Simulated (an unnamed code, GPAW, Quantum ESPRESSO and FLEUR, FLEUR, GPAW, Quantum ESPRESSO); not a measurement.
**MnO (Manganosite): one magnetic problem, 4 codes**

The same cells, starting moments, k meshes and smearing of MnO (Manganosite) go to the unnamed code, GPAW, Quantum ESPRESSO and FLEUR. The programs differ in their basis and their treatment of the core, and in the orbitals that the U acts on. How much does that matter?

Method: PBE with U = 4 eV on Mn, collinear spins, no spin–orbit coupling, Fermi–Dirac smearing of 0.05 eV, in the unnamed code, GPAW, Quantum ESPRESSO and FLEUR.

## Step 1: Starting point

The structure is cubic, space group Fm-3m (No. 225). The conventional cell has a = 4.446 Å, b = 4.446 Å, c = 4.446 Å, α = 90.00°, β = 90.00°, γ = 90.00°. Nearest to Mn lie 6 O at 2.22 Å. O has 6 Mn at 2.22 Å nearest. Farther neighbours and most contacts between anions are not listed.

Coordinates:

```cif
data_structure
_symmetry_space_group_name_H-M 'Fm-3m'
_symmetry_Int_Tables_number 225
_cell_length_a 4.4460
_cell_length_b 4.4460
_cell_length_c 4.4460
_cell_angle_alpha 90.000
_cell_angle_beta 90.000
_cell_angle_gamma 90.000
_cell_volume 87.88
loop_
_atom_site_label
_atom_site_type_symbol
_atom_site_symmetry_multiplicity
_atom_site_Wyckoff_symbol
_atom_site_fract_x
_atom_site_fract_y
_atom_site_fract_z
_atom_site_occupancy
Mn1 Mn 4 a 0.00000 0.00000 0.00000 1
O1 O 4 b 0.50000 0.00000 0.00000 1
```

## Step 2: unnamed code: the parallel start

Plane waves with its own PAW files (the default set), which freeze the core. Its search for a lower state at the end was switched off for all its runs here.

input.yaml reads:

```yaml
crystal:
  lattice:
    - [0.0, 2.223, 2.223]
    - [2.223, 0.0, 2.223]
    - [2.223, 2.223, 0.0]
  atoms:
    - { symbol: Mn, position: [0.0, 0.0, 0.0], spin: 4.5 }
    - { symbol: O, position: [0.5, 0.5, 0.5] }
magnetization:
  spin_polarized: true
kpoints:
  mp_grid: { grid: [10, 10, 10] }
hamiltonian:
  xc: pbe
  hubbard: { sites: [{ species: Mn, l: d, u_eff: 4.0 }] }
scf:
  occupations: { method: fermi_dirac, width: 0.05 }
  lower_state_search: "off"
checkpoint:
  write: ground.run
  compress: false
  write_wavefunctions: false
  write_every: 100000
```

Run with:

```console
$ dft run input.yaml --threads 2 --pin off --max-ram 5120MiB --backend cpu --events-out ev --progress --plain --runs-dir out
```

Numbers of over 12 decimals in the logs are rounded to 6 here.

What it wrote:

```text
Mn: projections on atomic orbitals take those of the free atom [Ne] 3s2 3p6 3d5 4s2, of charge +0.00 (hamiltonian.pseudopotentials.projection_atoms); the dataset's partial waves leave at most 9.0e-7 of an orbital's norm unspanned inside its sphere
O: projections on atomic orbitals take those of the free atom [He] 2s2 2p4, of charge +0.00 (hamiltonian.pseudopotentials.projection_atoms); the dataset's partial waves leave at most 1.9e-8 of an orbital's norm unspanned inside its sphere
Engine: dft, x86_64-unknown-linux-gnu
Pseudopotentials: kind: paw
Pseudopotential: Mn, paw, valence charge 15, recommended cutoff 420 eV (normal), Mn.paw
Pseudopotential: O, paw, valence charge 6, recommended cutoff 420 eV (normal), O.paw
Functional definition: PBE
  parameter kappa = 0.804
  parameter beta = 0.066725
  exchange = pbe_x(kappa = kappa, mu = beta*pi^2/3)
  correlation = pbe_c(beta = beta)
Crystal: 2 atoms, lattice volume = 21.971 Å³
Basis set: ecut = 420 eV, 411 PW (Γ)
Bands: 17, of which v1, the nominal top of the filled ones, is band 11 counted from 1 (10 counted from 0)
Symmetry: 48 space group operations
Space group: Fm-3m (ITA 225), of the structure as read, at distance tolerance 2.8e-5 Å
Magnetic group: BNS 225.116 (UNI 1618), of the structure as read, at distance tolerance 2.8e-5 Å
k-points: 47 of 1000
Non-local potential: Mn, projectors of the file, l = 0: 3, l = 1: 2, l = 2: 3, l = 3: 1
Non-local potential: O, projectors of the file, l = 0: 2, l = 1: 2, l = 2: 1
PAW form: soft (Blöchl's): semilocal exchange-correlation on the pseudo side does not see the compensation charge
[...]
SCF iter   8: F=—  HF=-4465.518417 eV  |F-HF|=—  |Δ(HF+E_count)|=   6.10e-6  Δρ=2.43e-5 (↑2.43e-5 ↓1.38e-5)  dr2=3.59e-8  dr2_m=6.14e-8  M=5.000 μB ∫|m|=5.000 μB  β_m=0.86  ethr=4.76e-10  ⟨swp⟩=2.0  Hψ=4425  notcnv=0
SCF iter   9: F=-4465.518417 eV  HF=-4465.518417 eV  |F-HF|=2.56e-10  |Δ(HF+E_count)|=   1.26e-7  Δρ=3.21e-6 (↑2.39e-6 ↓3.21e-6)  dr2=2.51e-9  dr2_m=9.31e-10  M=5.000 μB ∫|m|=5.000 μB  ethr=1.71e-10  ⟨swp⟩=1.0  Hψ=4393  notcnv=0
SCF 1 converged in 9 iterations: F = -4465.518417 eV  dr2 = 2.51e-9
[...]
SCF converged after 9 iterations
Magnetization: 5.0000 μB (13.0000 up, 8.0000 down)
Absolute magnetization: 5.0000 μB (∫|ρ↑−ρ↓|, with the PAW one-centre terms)
Spin contamination: 0.0051 ħ² per cell (⟨S²⟩ above its minimum at these occupations)
Per-site moments (μB) at R_I (Å): [(4.278610, 0.9169875), (0.179365, 0.9169875)]
Free energy (F): -4465.518417 eV
Harris-Foulkes:  -4465.518417 eV  (|F-HF|=2.56e-10)
Internal energy: -4465.518203 eV  (E = F + TS)
E sigma→0 (E₀):  -4465.518310 eV
Entropy (-TS):   -0.000214 eV (-0.107 meV/atom)
Fermi energy:    12.949159 eV
--- Per-component energies (eV) ---
  E_band       = -256.690656
  E_kinetic    = 473.871509
  E_local      = -2231.776778  (includes V_loc(G=0)·N_el)
  E_nonlocal   = 303.707264
  E_hartree    = 894.688322
  E_xc         = -184.683787
  E_vxc        = -235.926844  (∫ρ·V_xc dr)
  E_hubbard    = 0.525815  (on-site DFT+U / exact-exchange correction)
  E_vhub       = -9.452312  (the Hubbard potential's part of the band-sum identity)
  E_paw        = -1466.360444  (= ΣΔE_a)
  E_vpaw       = -346.494375  (= ΣTr[D̂ρ^β])
  E_aug_tail   = 0.002416  (compensation charges beyond the density's cutoff)
  E_ewald      = -2255.492519
  E_smearing   = -0.000214  (= −TS)
  E_closure    = 0.000000  (closes the sum)
  Σ components = -4465.518417   (vs F -4465.518417, Δ=0.00e0)
Occupation matrices written to <dir>
```

Elapsed: 2.4 s, on 2 threads of Intel Xeon Platinum 8488C (Sapphire Rapids), shared host; peak memory 0.34 GiB; 3.4 s of CPU time.

In the SCF lines HF is the Harris–Foulkes energy and dr2 the Hartree energy of the density residual, in eV; the loop may stop once dr2 is under the threshold and the program's other checks hold. Hψ counts applications of the Hamiltonian.

Site moment by atom:

| atom | site moment (μB) |
| --- | --- |
| Mn1 | 4.28 |
| O2 | 0.18 |

The run ends ferromagnetic, with a net moment of 5 μB a cell.

## Step 3: Parallel start in GPAW

Plane waves with the program's own PAW setups, which fix its choice of frozen core and projectors.

order1.py reads:

```python
import json
import numpy as np
from ase import Atoms
from ase.parallel import paropen, parprint
from gpaw import GPAW

atoms = Atoms(['Mn', 'O'],
    cell=[[0.0, 2.223, 2.223],
         [2.223, 0.0, 2.223],
         [2.223, 2.223, 0.0]],
    scaled_positions=[[0.0, 0.0, 0.0],
         [0.5, 0.5, 0.5]],
    pbc=True,
    magmoms=[4.5, 0.0])
atoms.calc = GPAW(mode={'name': 'pw', 'ecut': 700},
    xc='PBE',
    kpts={'size': (10, 10, 10), 'gamma': True},
    occupations={'name': 'fermi-dirac', 'width': 0.05},
    convergence={'density': 1e-05, 'energy': 1e-05},
    maxiter=200,
    setups={'Mn': ':d,4.0'},
    symmetry={'tolerance': 1e-4},
    txt='order1.txt')
e = atoms.get_potential_energy(force_consistent=True)
res = {'free_energy': e, 'energy_sigma0': atoms.get_potential_energy(), 'fermi_energy': atoms.calc.get_fermi_level()}
res['moments'] = atoms.get_magnetic_moments().tolist()
res['total'] = atoms.get_magnetic_moment()
parprint('site moments (muB):', np.round(res['moments'], 3))
parprint(f"total moment: {res['total']:.3f} muB")
parprint(f'free energy: {e:.6f} eV')
atoms.calc.write('order1.gpw')
n = atoms.calc.get_pseudo_density()
up, down = (atoms.calc.get_pseudo_density(spin=i) for i in (0, 1))
np.savez('grids.npz', density=n, spin=up - down)
with paropen('results.json', 'w') as f:
    json.dump(res, f)
```

Run with:

```console
$ OMP_NUM_THREADS=1 mpirun -n 4 gpaw python order1.py > order1.log
```

What it wrote:

```text
site moments (muB): [4.529 0.133]
total moment: 5.000 muB
free energy: -16.950384 eV

--- order1.txt ---
Input parameters:
  mode=PW(ecut=700),
  convergence={'density': 1e-05, 'energy': 1e-05},
  kpts=MonkhorstPack(size=(10, 10, 10), gamma=True),
  maxiter=200,
  occupations=Occupations(name='fermi-dirac', width=0.05),
  setups={'Mn': ':d,4.0'},
  symmetry=Symmetry(tolerance=0.0001),
  xc=XC(name='PBE')

Diagonalizing LCAO Hamiltonian
Converting LCAO to pw mode

              O

       Mn

Atoms  # Å, Bohr magnetons
|   | symbol |        x |        y |        z |    initial magnetic moments |
|---|--------|----------|----------|----------|-----------------------------|
| 0 |     Mn | 0.000000 | 0.000000 | 0.000000 | ( 0.0000,  0.0000,  4.5000) |
| 1 |      O | 2.223000 | 2.223000 | 2.223000 | ( 0.0000,  0.0000,  0.0000) |

Number of symmetries: 48

BZ-sampling:
  Number of BZ points: 1000
  Number of IBZ points: 47

  Monkhorst-Pack size: [10, 10, 10]
  Monkhorst-Pack shift: [0.05, 0.05, 0.05]

Plane wave coefficients: 941
Cutoff: 700.0 eV

Spin-components: 2 (collinear spins)
Bands:           17
Projectors:      11
Spin-degeneracy: 1
Datatype:        complex128

Parallelization:
  kpt:    4
  domain: 1
  band:   1

Density:
  Valence electrons: 21.0
  Components: 2
  Grid points: [20 20 20]
  Charge: 0.0  # |e|

Potential:
  Grid points: [20 20 20]

[... setups left out ...]
Reference energy: -33554.940374  # eV

convergence criteria:
- Maximum integral of absolute [dens]ity change: 1e-05 electrons / valence electron
- Maximum [total energy] change in last 3 cyles: 1e-05 eV / valence electron
[...]
|iter:  11|  -16.950315c| -8.42c| -5.38c|  +5.0000|

Converged in 11 steps
Energy contributions relative to reference atoms: (reference = -33554.940374)

Energy contributions:
  Kinetic:          33.773085
  Coulomb:         -28.227989
  Zero:              0.248994
  External:          0.000000
  Xc:              -22.744336
  Entropy:          -0.000139
  Spinorbit:         0.000000
  ----------------------------
  Free energy:     -16.950384
  Extrapolated:    -16.950315

dipole moment: (-9.654028, -9.654028, -9.654028)  # |e|*Ang

Total magnetic moment: (0.000000, 0.000000, 5.000002)

Local magnetic moments
|        x |        y |        z |
|----------|----------|----------|
| 0.000000 | 0.000000 | 4.528592 |  # Mn   0
| 0.000000 | 0.000000 | 0.133083 |  # O    1

Fermi level: 7.696
Eigenvalues  # (at kpt = [0.000, 0.000, 0.000])
| band index |      eig [eV] | occ [0-1] |      eig [eV] | occ [0-1] |
|------------|---------------|-----------|---------------|-----------|
|          0 |       -73.022 |     1.000 |       -67.898 |     1.000 |
|        ... |               |           |               |           |
|          3 |       -41.837 |     1.000 |       -36.821 |     1.000 |
|          4 |       -11.806 |     1.000 |       -11.433 |     1.000 |
|          5 |         3.177 |     1.000 |         5.003 |     1.000 |
|          6 |         3.177 |     1.000 |         5.003 |     1.000 |
[...]
|         13 |         7.727 |     0.350 |        11.764 |     0.000 |
|         14 |        23.936 |     0.000 |        26.890 |     0.000 |
|         15 |        23.936 |     0.000 |        26.890 |     0.000 |
|         16 |        23.936 |     0.000 |        26.890 |     0.000 |

Gap: 0.241 eV
Transition (v -> c):
  (s=0, k=46, n=12, [0.50, 0.50, 0.50]) -> (s=0, k=0, n=13, [0.00, 0.00, 0.00])
Direct/indirect transitions are different
Direct gap: 2.724 eV
Transition at: (s=1->0, k=0, n=7, [0.00, 0.00, 0.00])
```

Spin moment in the augmentation sphere by atom:

| atom | spin moment in the augmentation sphere (μB) |
| --- | --- |
| Mn1 | 4.53 |
| O2 | 0.13 |

The run ends ferromagnetic, with a net moment of 5.00 μB a cell, as in the unnamed code.

## Step 4: Parallel start in Quantum ESPRESSO

Plane waves with published pseudopotentials, named in the input.

pw.in reads:

```
&CONTROL
  calculation = 'scf'
  prefix = 'pwscf'
  outdir = './tmp'
  pseudo_dir = './pseudo'
  disk_io = 'nowf'
/
&SYSTEM
  ibrav = 0
  celldm(1) = 8
  nat = 2
  ntyp = 2
  ecutwfc = 40
  ecutrho = 280
  nbnd = 19
  occupations = 'smearing'
  smearing = 'fd'
  degauss = 0.00367493
  nspin = 2
  starting_magnetization(1) = 0.3
  starting_magnetization(2) = 0
/
&ELECTRONS
  conv_thr = 4d-09
  electron_maxstep = 150
  mixing_beta = 0.3
/
ATOMIC_SPECIES
Mn     54.9380 mn_pbe_v1.5.uspp.F.UPF
O      15.9990 o_pbe_v1.2.uspp.F.UPF
CELL_PARAMETERS alat
   0.0000000000000    0.5251076468804    0.5251076468804
   0.5251076468804    0.0000000000000    0.5251076468804
   0.5251076468804    0.5251076468804    0.0000000000000
ATOMIC_POSITIONS crystal
Mn      0.0000000000    0.0000000000    0.0000000000
O       0.5000000000    0.5000000000    0.5000000000
K_POINTS automatic
10 10 10 0 0 0
HUBBARD {ortho-atomic}
U Mn-3d 4.0000
```

Run with:

```console
$ OMP_NUM_THREADS=1 mpirun -n 4 pw.x -nk 4 -in pw.in > pw.out
```

What it wrote:

```text
Program PWSCF v.7.5 starts
     [... lines left out ...]
     number of atoms/cell      =            2
     [... lines left out ...]
     number of electrons       =        21.00
     number of Kohn-Sham states=           19
     kinetic-energy cutoff     =      40.0000  Ry
     charge density cutoff     =     280.0000  Ry
     scf convergence threshold =      4.0E-09
     [... lines left out ...]
     48 Sym. Ops., with inversion, found
     [... lines left out ...]
     number of k points=    47  Fermi-Dirac smearing, width (Ry)=  0.0037
     [... lines left out ...]
     iteration # 11     ecut=    40.00 Ry     beta= 0.30
     [... lines left out ...]
     Magnetic moment per site  (integrated on atomic sphere of radius R)
     atom   1 (R=0.217)  charge= 12.5826  magn=  4.2909
     atom   2 (R=0.217)  charge=  5.9843  magn=  0.1812
     [... lines left out ...]
     Tr[ns(  1)] (up, down, total) =   4.97190  0.24859  5.22050
     [... lines left out ...]
     the Fermi energy is    12.8919 ev
!    total energy              =    -243.49368480 Ry
     estimated scf accuracy    <          1.1E-10 Ry
     smearing contrib. (-TS)   =      -0.00001501 Ry
     [... lines left out ...]
     total magnetization       =     5.00 Bohr mag/cell
     absolute magnetization    =     5.00 Bohr mag/cell
     convergence has been achieved in  11 iterations
   JOB DONE.
```

Spin moment in the atom's sphere by atom:

| atom | spin moment in the atom's sphere (μB) |
| --- | --- |
| Mn1 | 4.29 |
| O2 | 0.18 |

The run ends ferromagnetic, with a net moment of 5 μB a cell, as in the unnamed code.

(Continued in part 2 of 2.)

[Logs and program files are shortened in this print: banners, set-up blocks, solver, clock and traceback lines can be left out without a mark of their own.]

[Logs are printed without paths, hosts, clocks, repeated set-up lines and the standing remarks that a program may print on its own settings, such as how far it seeks lower states.]

[Hosts, paths, dates, database ids (printed as entryN), source tags and the programs' standing remarks are cut or masked in the printed files.]

[Where a cell is said to come from a database of computed structures, the database is the Materials Project.]
